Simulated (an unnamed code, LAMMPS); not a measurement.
# A frame of liquid aqueous FeCl2 from 298 K (168 atoms): geometry optimisation, part 2 of 3

Wanted: the relaxed structure of a frame of liquid aqueous FeCl2 from 298 K (168 atoms) and its electronic structure.

unnamed code; Kohn-Sham DFT, PBE, PAW (set soft_2), plane waves.

The cell: 55 O, 110 H, 1 Fe and 2 Cl. The network of contacts between molecules at the start is that of the classical potential that made the cell. The functional has no dispersion term. The density was typed from a rule of thumb and may lie off the real one at this temperature. Without a Hubbard term or exact exchange, open shells on Fe are likely too delocalised.

So far. Step 3 (Single point at the start): Neighbours are counted within 1.21 Å (H-O), 2.48 Å (O-Fe).

### 4. Relaxation

The atoms are relaxed in the fixed cell, aiming at the force tolerance of the input.

input.yaml

```yaml
crystal:
  lattice:
    - [11.8865, 0.0, 0.0]
    - [0.0, 11.8865, 0.0]
    - [0.0, 0.0, 11.8865]
  atoms:
    [... the 168 atom lines of step 3 ...]
magnetization:
  spin_polarized: true
kpoints:
  mp_grid: { grid: [1, 1, 1] }
hamiltonian:
  xc: pbe
scf:
  occupations: { method: fermi_dirac, width: 0.05 }
  lower_state_search: "off"
output:
  forces: true
relax:
  f_tol: 0.05
  max_steps: 130
```

On the command line:

```sh
dft run input.yaml --threads 4 --pin off --max-ram 8192MiB --backend cpu --events-out ev --progress --plain --runs-dir out
```

Numbers of over 12 decimals in the logs are rounded to 6 here.

Output:

```text
[...]
Crystal: 168 atoms, lattice volume = 1679.430 Å³
Basis set: ecut = 420 eV, 32795 PW (Γ), exchange–correlation on 160×160×160 points (8 copies of the dense FFT grid, shifted against one another)
Bands: 405, of which v1, the nominal top of the filled ones, is band 235 counted from 1 (234 counted from 0)
Symmetry: 1 space group operations
[...]
k-points: 1
[... 9 lines on functional and potentials left out ...]
Starting moments: Σ|m| = 4 μB on 1 of 168 sites
[...]
SCF iter   1: F=—  HF=-39725.086462 eV  |F-HF|=—  |Δ(HF+E_count)|=         —  Δρ=1.11e-1 (↑6.10e-2 ↓1.11e-1)  dr2=6.03e2  dr2_m=1.99e1  M=-0.001 μB ∫|m|=0.296 μB  β_m=0.30  ethr=3.10e-3  ⟨swp⟩=6.0  Hψ=3750  notcnv=0  defer=181
[...]
SCF iter  17: F=-39617.209677 eV  HF=-39617.209704 eV  |F-HF|=2.73e-5  |Δ(HF+E_count)|=   5.06e-6  Δρ=3.64e-5 (↑1.61e-5 ↓3.64e-5)  dr2=3.46e-5  dr2_m=3.82e-6  M=4.127 μB ∫|m|=4.181 μB  ethr=1.33e-8  ⟨swp⟩=2.0  Hψ=2123  notcnv=0
SCF 1 converged in 17 iterations: F = -39617.209677 eV  dr2 = 3.46e-5
[...]
relax step   1: F+E_penalty+E_count = -39617.20967657 eV  Δ(F+E_penalty+E_count) = +0.000e0 eV  max|allowed force component| = 1.614e0 eV/Å  Δτ_max = 0.0000 Å  (17 SCF iters, dr2 threshold 6.25e-5 eV, accepted)
[... from here on, the SCF cycles and remarks between the steps are left out ...]
relax step   2: F+E_penalty+E_count = -39621.63466419 eV  Δ(F+E_penalty+E_count) = -4.425e0 eV  max|allowed force component| = 1.602e0 eV/Å  Δτ_max = 0.1945 Å  (9 SCF iters, dr2 threshold 1.00e-4 eV, accepted)
relax step   3: F+E_penalty+E_count = -39623.13394447 eV  Δ(F+E_penalty+E_count) = -1.499e0 eV  max|allowed force component| = 1.880e0 eV/Å  Δτ_max = 0.1974 Å  (8 SCF iters, dr2 threshold 1.00e-4 eV, accepted)
relax step   4: F+E_penalty+E_count = -39624.10228271 eV  Δ(F+E_penalty+E_count) = -9.683e-1 eV  max|allowed force component| = 1.443e0 eV/Å  Δτ_max = 0.2000 Å  (8 SCF iters, dr2 threshold 1.00e-4 eV, accepted)
relax step   5: F+E_penalty+E_count = -39624.81732618 eV  Δ(F+E_penalty+E_count) = -7.150e-1 eV  max|allowed force component| = 1.783e0 eV/Å  Δτ_max = 0.1948 Å  (7 SCF iters, dr2 threshold 1.00e-4 eV, accepted)
relax step   6: F+E_penalty+E_count = -39625.28068417 eV  Δ(F+E_penalty+E_count) = -4.634e-1 eV  max|allowed force component| = 1.044e0 eV/Å  Δτ_max = 0.1942 Å  (6 SCF iters, dr2 threshold 1.00e-4 eV, accepted)
relax step   7: F+E_penalty+E_count = -39625.52243734 eV  Δ(F+E_penalty+E_count) = -2.418e-1 eV  max|allowed force component| = 6.120e-1 eV/Å  Δτ_max = 0.2000 Å  (6 SCF iters, dr2 threshold 1.00e-4 eV, accepted)
relax step   8: F+E_penalty+E_count = -39625.69018516 eV  Δ(F+E_penalty+E_count) = -1.677e-1 eV  max|allowed force component| = 7.467e-1 eV/Å  Δτ_max = 0.1932 Å  (6 SCF iters, dr2 threshold 1.00e-4 eV, accepted)
relax step   9: F+E_penalty+E_count = -39625.81933847 eV  Δ(F+E_penalty+E_count) = -1.292e-1 eV  max|allowed force component| = 6.325e-1 eV/Å  Δτ_max = 0.1997 Å  (6 SCF iters, dr2 threshold 1.00e-4 eV, accepted)
relax step  10: F+E_penalty+E_count = -39625.89632188 eV  Δ(F+E_penalty+E_count) = -7.698e-2 eV  max|allowed force component| = 3.578e-1 eV/Å  Δτ_max = 0.1905 Å  (6 SCF iters, dr2 threshold 1.00e-4 eV, accepted)
relax step  11: F+E_penalty+E_count = -39625.96495937 eV  Δ(F+E_penalty+E_count) = -6.864e-2 eV  max|allowed force component| = 4.139e-1 eV/Å  Δτ_max = 0.1984 Å  (7 SCF iters, dr2 threshold 4.10e-5 eV, accepted)
relax step  12: F+E_penalty+E_count = -39626.02944244 eV  Δ(F+E_penalty+E_count) = -6.448e-2 eV  max|allowed force component| = 6.119e-1 eV/Å  Δτ_max = 0.1963 Å  (7 SCF iters, dr2 threshold 5.48e-5 eV, accepted)
relax step  13: F+E_penalty+E_count = -39626.10102359 eV  Δ(F+E_penalty+E_count) = -7.158e-2 eV  max|allowed force component| = 1.043e0 eV/Å  Δτ_max = 0.1911 Å  (6 SCF iters, dr2 threshold 1.00e-4 eV, accepted)
relax step  14: F+E_penalty+E_count = -39626.19275511 eV  Δ(F+E_penalty+E_count) = -9.173e-2 eV  max|allowed force component| = 9.602e-1 eV/Å  Δτ_max = 0.1945 Å  (6 SCF iters, dr2 threshold 1.00e-4 eV, accepted)
relax step  15: F+E_penalty+E_count = -39626.27101652 eV  Δ(F+E_penalty+E_count) = -7.826e-2 eV  max|allowed force component| = 5.148e-1 eV/Å  Δτ_max = 0.1942 Å  (6 SCF iters, dr2 threshold 1.00e-4 eV, accepted)
relax step  16: F+E_penalty+E_count = -39626.34851011 eV  Δ(F+E_penalty+E_count) = -7.749e-2 eV  max|allowed force component| = 2.282e-1 eV/Å  Δτ_max = 0.2000 Å  (6 SCF iters, dr2 threshold 7.62e-5 eV, accepted)
relax step  17: F+E_penalty+E_count = -39626.41083965 eV  Δ(F+E_penalty+E_count) = -6.233e-2 eV  max|allowed force component| = 4.378e-1 eV/Å  Δτ_max = 0.1988 Å  (8 SCF iters, dr2 threshold 1.02e-5 eV, accepted)
relax step  18: F+E_penalty+E_count = -39626.47473808 eV  Δ(F+E_penalty+E_count) = -6.390e-2 eV  max|allowed force component| = 5.084e-1 eV/Å  Δτ_max = 0.1909 Å  (7 SCF iters, dr2 threshold 3.77e-5 eV, accepted)
relax step  19: F+E_penalty+E_count = -39626.53590193 eV  Δ(F+E_penalty+E_count) = -6.116e-2 eV  max|allowed force component| = 7.244e-1 eV/Å  Δτ_max = 0.1995 Å  (6 SCF iters, dr2 threshold 1.00e-4 eV, accepted)
relax step  20: F+E_penalty+E_count = -39626.59796601 eV  Δ(F+E_penalty+E_count) = -6.206e-2 eV  max|allowed force component| = 4.636e-1 eV/Å  Δτ_max = 0.1950 Å  (6 SCF iters, dr2 threshold 1.00e-4 eV, accepted)
relax step  21: F+E_penalty+E_count = -39626.64758273 eV  Δ(F+E_penalty+E_count) = -4.962e-2 eV  max|allowed force component| = 4.623e-1 eV/Å  Δτ_max = 0.1947 Å  (6 SCF iters, dr2 threshold 8.80e-5 eV, accepted)
relax step  22: F+E_penalty+E_count = -39626.70466761 eV  Δ(F+E_penalty+E_count) = -5.708e-2 eV  max|allowed force component| = 5.448e-1 eV/Å  Δτ_max = 0.1942 Å  (6 SCF iters, dr2 threshold 8.75e-5 eV, accepted)
relax step  23: F+E_penalty+E_count = -39626.74954386 eV  Δ(F+E_penalty+E_count) = -4.488e-2 eV  max|allowed force component| = 7.368e-1 eV/Å  Δτ_max = 0.1951 Å  (6 SCF iters, dr2 threshold 1.00e-4 eV, accepted)
relax step  24: F+E_penalty+E_count = -39626.80681849 eV  Δ(F+E_penalty+E_count) = -5.727e-2 eV  max|allowed force component| = 6.019e-1 eV/Å  Δτ_max = 0.1159 Å  (6 SCF iters, dr2 threshold 1.00e-4 eV, accepted)
[...]
relax step  29: F+E_penalty+E_count = -39627.09203829 eV  Δ(F+E_penalty+E_count) = -3.843e-2 eV  max|allowed force component| = 2.645e-1 eV/Å  Δτ_max = 0.2000 Å  (13 SCF iters, accepted)
relax step  30: F+E_penalty+E_count = -39627.13128692 eV  Δ(F+E_penalty+E_count) = -3.925e-2 eV  max|allowed force component| = 3.563e-1 eV/Å  Δτ_max = 0.1590 Å  (8 SCF iters, dr2 threshold 1.22e-5 eV, accepted)
relax step  31: F+E_penalty+E_count = -39627.16732698 eV  Δ(F+E_penalty+E_count) = -3.604e-2 eV  max|allowed force component| = 3.014e-1 eV/Å  Δτ_max = 0.1295 Å  (6 SCF iters, dr2 threshold 1.00e-4 eV, accepted)
relax step  32: F+E_penalty+E_count = -39627.19433918 eV  Δ(F+E_penalty+E_count) = -2.701e-2 eV  max|allowed force component| = 1.967e-1 eV/Å  Δτ_max = 0.1641 Å  (6 SCF iters, dr2 threshold 6.50e-5 eV, accepted)
relax step  33: F+E_penalty+E_count = -39627.21391346 eV  Δ(F+E_penalty+E_count) = -1.957e-2 eV  max|allowed force component| = 1.621e-1 eV/Å  Δτ_max = 0.0765 Å  (8 SCF iters, dr2 threshold 1.65e-5 eV, accepted)
relax step  34: F+E_penalty+E_count = -39627.23557212 eV  Δ(F+E_penalty+E_count) = -2.166e-2 eV  max|allowed force component| = 1.014e-1 eV/Å  Δτ_max = 0.2000 Å  (10 SCF iters, dr2 threshold 1.12e-5 eV, accepted)
relax step  35: F+E_penalty+E_count = -39627.25653986 eV  Δ(F+E_penalty+E_count) = -2.097e-2 eV  max|allowed force component| = 1.816e-1 eV/Å  Δτ_max = 0.1173 Å  (8 SCF iters, dr2 threshold 4.02e-6 eV, accepted)
relax step  36: F+E_penalty+E_count = -39627.29209237 eV  Δ(F+E_penalty+E_count) = -3.555e-2 eV  max|allowed force component| = 2.442e-1 eV/Å  Δτ_max = 0.1906 Å  (7 SCF iters, dr2 threshold 1.29e-5 eV, accepted)
relax step  37: F+E_penalty+E_count = -39627.32311396 eV  Δ(F+E_penalty+E_count) = -3.102e-2 eV  max|allowed force component| = 2.302e-1 eV/Å  Δτ_max = 0.1935 Å  (6 SCF iters, dr2 threshold 5.96e-5 eV, accepted)
relax step  38: F+E_penalty+E_count = -39627.26150036 eV  Δ(F+E_penalty+E_count) = +6.161e-2 eV  max|allowed force component| = 3.634e-1 eV/Å  Δτ_max = 0.2000 Å  (7 SCF iters, dr2 threshold 4.71e-5 eV, rejected (line search))
relax step  39: F+E_penalty+E_count = -39627.34550886 eV  Δ(F+E_penalty+E_count) = -2.239e-2 eV  max|allowed force component| = 1.475e-1 eV/Å  Δτ_max = 0.0976 Å  (11 SCF iters, accepted)
relax step  40: F+E_penalty+E_count = -39627.34077529 eV  Δ(F+E_penalty+E_count) = +4.734e-3 eV  max|allowed force component| = 1.009e-1 eV/Å  Δτ_max = 0.1000 Å  (7 SCF iters, dr2 threshold 8.94e-6 eV, rejected (line search))
relax step  41: F+E_penalty+E_count = -39627.35254542 eV  Δ(F+E_penalty+E_count) = -7.037e-3 eV  max|allowed force component| = 5.003e-2 eV/Å  Δτ_max = 0.0490 Å  (10 SCF iters, accepted)
relax step  42: F+E_penalty+E_count = -39627.35368894 eV  Δ(F+E_penalty+E_count) = -1.144e-3 eV  max|allowed force component| = 4.865e-2 eV/Å  Δτ_max = 0.0364 Å  (9 SCF iters, accepted)
SCF converged after 9 iterations
Magnetization: 4.0000 μB (237.0000 up, 233.0000 down)
Absolute magnetization: 4.0626 μB (∫|ρ↑−ρ↓|, with the PAW one-centre terms)
[...]
Per-site moments (μB) at R_I (Å): [(0.016482, 0.405870), (-8.450299366635474e-5, 0.405870), (0.000909052, 0.408253), (0.000123695, 0.403806), (-8.574429004619233e-7, 0.403806), [...]
Free energy (F): -39627.353689 eV
[...]
Internal energy: -39627.351063 eV  (E = F + TS)
E sigma→0 (E₀):  -39627.352376 eV
Entropy (-TS):   -0.002626 eV (-0.016 meV/atom)
Fermi energy:    1.477866 eV
[...]
--- Forces (eV/Å), atoms counted from 1 ---
  atom   1  O      0.00338483     0.00652203    -0.00921728
  atom   2  H      0.00147111    -0.00275221    -0.00413304
  atom   3  H     -0.00750867    -0.00192748     0.00283189
  atom   4  O     -0.00362622     0.00552320     0.00306767
  atom   5  H     -0.00137084     0.00118762    -0.00327877
  atom   6  H      0.00679719    -0.00491618     0.00622512
  atom   7  O      0.00293646     0.00092053     0.00623984
  atom   8  H     -0.00490851    -0.00012501    -0.00670870
  atom   9  H     -0.00124639    -0.00165761    -0.00285250
  atom  10  O      0.00555839    -0.00057400    -0.00783419
  atom  11  H     -0.00332650    -0.00102402    -0.00054285
  atom  12  H     -0.00184476     0.00154109     0.00790679
  atom  13  O      0.00009130     0.00041499    -0.00060427
  atom  14  H      0.00037237     0.00212323     0.00195010
[...]
atom 167  Cl    -0.00369835     0.00956961    -0.00142747
  atom 168  Cl    -0.00270728    -0.00430499     0.00037119
  max |Σ_I F_I| component: 1.93e-5 eV/Å
--- Relaxed structure (42 steps of the walk, 40 accepted, 0 SCFs on fresh bases) ---
  F+E_penalty+E_count = -39627.35368894 eV   max|allowed force component| = 4.865e-2 eV/Å
  atoms:
    - { symbol: O, position: [0.310676, 0.156723, 0.445536] }
    - { symbol: H, position: [0.239294, 0.117303, 0.459775] }
    - { symbol: H, position: [0.362684, 0.101594, 0.411060] }
    - { symbol: O, position: [0.303509, 0.605684, 0.265760] }
[...]
- { symbol: Cl, position: [0.692493, 0.500722, 0.135515] }
```

The job ended after 23 min (4 threads of Intel Xeon Platinum 8259CL at 2.50GHz (Skylake/Cascade Lake), shared host; peak memory 3.7 GiB).

The steps of the relaxation (22 of 42):

| step | energy less that of the first step (eV) | largest force component (eV/Å) |
| --- | --- | --- |
| 1 | 0.0000 | 1.6144 |
| 3 | -5.9243 | 1.8798 |
| 5 | -7.6076 | 1.7828 |
| 7 | -8.3128 | 0.6120 |
| 9 | -8.6097 | 0.6325 |
| 11 | -8.7553 | 0.4139 |
| 13 | -8.8913 | 1.0426 |
| 15 | -9.0613 | 0.5148 |
| 17 | -9.2012 | 0.4378 |
| 19 | -9.3262 | 0.7244 |
| 21 | -9.4379 | 0.4623 |
| 22 | -9.4950 | 0.5448 |
| 24 | -9.5971 | 0.6019 |
| 26 | -9.7600 | 0.4803 |
| 28 | -9.8439 | 0.1053 |
| 30 | -9.9216 | 0.3563 |
| 32 | -9.9847 | 0.1967 |
| 34 | -10.0259 | 0.1014 |
| 36 | -10.0824 | 0.2442 |
| 38 | -10.0518 | 0.3634 |
| 40 | -10.1311 | 0.1009 |
| 42 | -10.1440 | 0.0486 |

Relaxation steps 38, 40 were tried and not accepted.

The atoms that moved most (Å):

| atom | dx | dy | dz | length |
| --- | --- | --- | --- | --- |
| H159 | -0.164 | 1.292 | -2.311 | 2.653 |
| H153 | -1.976 | 1.209 | 0.029 | 2.317 |
| H156 | 0.047 | 1.986 | -0.298 | 2.009 |
| H150 | -0.784 | 1.243 | -1.278 | 1.948 |
| H72 | 0.698 | 1.074 | 1.089 | 1.681 |
| H81 | 0.631 | -0.935 | -1.192 | 1.641 |
| H9 | -0.766 | 1.334 | 0.013 | 1.539 |
| O151 | -0.811 | 1.164 | 0.207 | 1.434 |

The relaxation changed the energy by -60.4 meV/atom, and atoms moved by 0.82 Å r.m.s., 2.7 Å at most.

### 5. Structure statistics after relaxation

Bonds before and after, by the cutoffs listed below:

| pair | bonds before | bonds after | mean before (Å) | mean after (Å) | spread before (Å) | spread after (Å) |
| --- | --- | --- | --- | --- | --- | --- |
| H-O | 110 | 110 | 1.000 | 0.992 | 0.000 | 0.009 |
| O-Fe | 6 | 6 | 2.022 | 2.154 | 0.042 | 0.058 |

Density 1.10 g/cm³, 9.997 Å³ an atom.

g(r), total and by pair (bins of 0.2 Å):

| r (Å) | total | H-H | H-O | H-Cl | H-Fe | O-O | O-Cl |
| --- | --- | --- | --- | --- | --- | --- | --- |
| 0.90 | 4.63 | 0.00 | 10.80 | 0.00 | 0.00 | 0.00 | 0.00 |
| 1.10 | 0.77 | 0.00 | 1.78 | 0.00 | 0.00 | 0.00 | 0.00 |
| 1.30 | 0.00 | 0.00 | 0.00 | 0.00 | 0.00 | 0.00 | 0.00 |
| 1.50 | 0.83 | 1.90 | 0.04 | 0.00 | 0.00 | 0.00 | 0.00 |
| 1.70 | 0.95 | 0.54 | 1.68 | 0.00 | 0.00 | 0.00 | 0.00 |
| 1.90 | 0.64 | 0.09 | 1.40 | 0.00 | 0.00 | 0.00 | 0.00 |
| 2.10 | 0.58 | 1.05 | 0.10 | 2.12 | 0.00 | 0.00 | 0.00 |
| 2.30 | 0.94 | 2.00 | 0.04 | 3.47 | 0.00 | 0.00 | 0.00 |
| 2.50 | 0.45 | 0.95 | 0.02 | 1.49 | 0.00 | 0.07 | 0.00 |
| 2.70 | 0.70 | 0.47 | 0.18 | 0.00 | 5.76 | 3.51 | 0.00 |
| 2.90 | 0.72 | 0.48 | 0.60 | 0.00 | 3.73 | 2.08 | 0.69 |
| 3.10 | 1.03 | 0.71 | 1.52 | 0.00 | 0.00 | 0.55 | 1.89 |
| 3.30 | 1.27 | 0.83 | 1.92 | 0.85 | 0.56 | 0.41 | 3.92 |
| 3.50 | 1.13 | 1.08 | 1.33 | 1.50 | 0.00 | 0.64 | 1.02 |
| 3.70 | 1.14 | 1.42 | 0.98 | 2.40 | 0.00 | 0.65 | 0.89 |
| 3.90 | 1.15 | 1.22 | 1.08 | 1.40 | 0.00 | 1.30 | 0.38 |
| 4.10 | 1.08 | 1.21 | 0.99 | 0.89 | 0.36 | 0.97 | 0.75 |
| 4.30 | 1.04 | 1.06 | 0.94 | 0.66 | 0.98 | 1.48 | 1.31 |
| 4.50 | 1.03 | 1.01 | 1.00 | 0.30 | 1.49 | 1.22 | 1.21 |
| 4.70 | 1.03 | 0.93 | 1.08 | 0.96 | 1.65 | 1.25 | 0.55 |
| 4.90 | 1.01 | 0.98 | 1.06 | 1.01 | 1.26 | 0.97 | 0.75 |
| 5.10 | 0.92 | 0.93 | 0.87 | 1.16 | 1.64 | 0.90 | 1.40 |
| 5.30 | 0.96 | 1.02 | 0.95 | 1.50 | 0.65 | 0.77 | 1.31 |
| 5.50 | 1.00 | 0.96 | 1.05 | 0.30 | 0.40 | 1.01 | 1.21 |
| 5.70 | 0.96 | 0.96 | 1.00 | 1.13 | 1.31 | 0.68 | 1.12 |

Bonds by pair of elements; cutoffs follow the first minimum of g(r), held within bounds set by covalent radii, and pairs that aren't listed don't count as bonded:

| pair A-B | cutoff (Å) | bonds | mean length (Å) | spread (Å) | shortest (Å) | B about A | A about B |
| --- | --- | --- | --- | --- | --- | --- | --- |
| H-O | 1.21 | 110 | 0.992 | 0.009 | 0.97 | 1 | 2 |
| O-Fe | 2.62 | 6 | 2.15 | 0.058 | 2.05 | 0.109 | 6 |

How many atoms have how many bonded neighbours:

| element | mean | 0 | 1 | 2 | 3 | 6 |
| --- | --- | --- | --- | --- | --- | --- |
| Cl | 0 | 2 | 0 | 0 | 0 | 0 |
| Fe | 6 | 0 | 0 | 0 | 0 | 1 |
| H | 1 | 0 | 110 | 0 | 0 | 0 |
| O | 2.11 | 0 | 0 | 49 | 6 | 0 |

Bond angles (no mean is given where the spread exceeds 20°):

| angle | count | mean (°) | spread (°) |
| --- | --- | --- | --- |
| H-O-H | 55 | 106 | 2.4 |
| O-Fe-O | 15 | - | - |
| Fe-O-H | 12 | 119 | 6.1 |

Hydrogen bonds between water molecules (O–O under 3.5 Å, H–O···O angle under 30°):

| hydrogen bonds to other water | molecules |
| --- | --- |
| 0 | 0 |
| 1 | 2 |
| 2 | 5 |
| 3 | 19 |
| 4 | 26 |
| 5 | 3 |

First shells of the ions:

| ion | count | shell | mean number |
| --- | --- | --- | --- |
| Cl | 2 | H within 2.9 A | 6 |

Bond length by coordination (bonds to H left out):

| element | coordination | atoms | mean bond length (Å) |
| --- | --- | --- | --- |
| O | 3 | 6 | 2.15 |

With the cutoffs above, all Fe atoms have 6, all H atoms have 1 and 89 % of O atoms have 2 bonded neighbours. The H-O-H angle averages 106° with a spread of 2°. The 55 water molecules hold 3.42 hydrogen bonds each to other water on average, with a mean O–O distance of 2.78 Å. Ion shells in this frame: Cl 6.0 (H within 2.9 Å).

[end of part 2 of 3]

[Logs are printed without paths, hosts, clocks, repeated set-up lines and the standing remarks that a program may print on its own settings, such as how far it seeks lower states.]

[Hosts, paths, dates, database ids (printed as entryN), source tags and the programs' standing remarks are cut or masked in the printed files.]
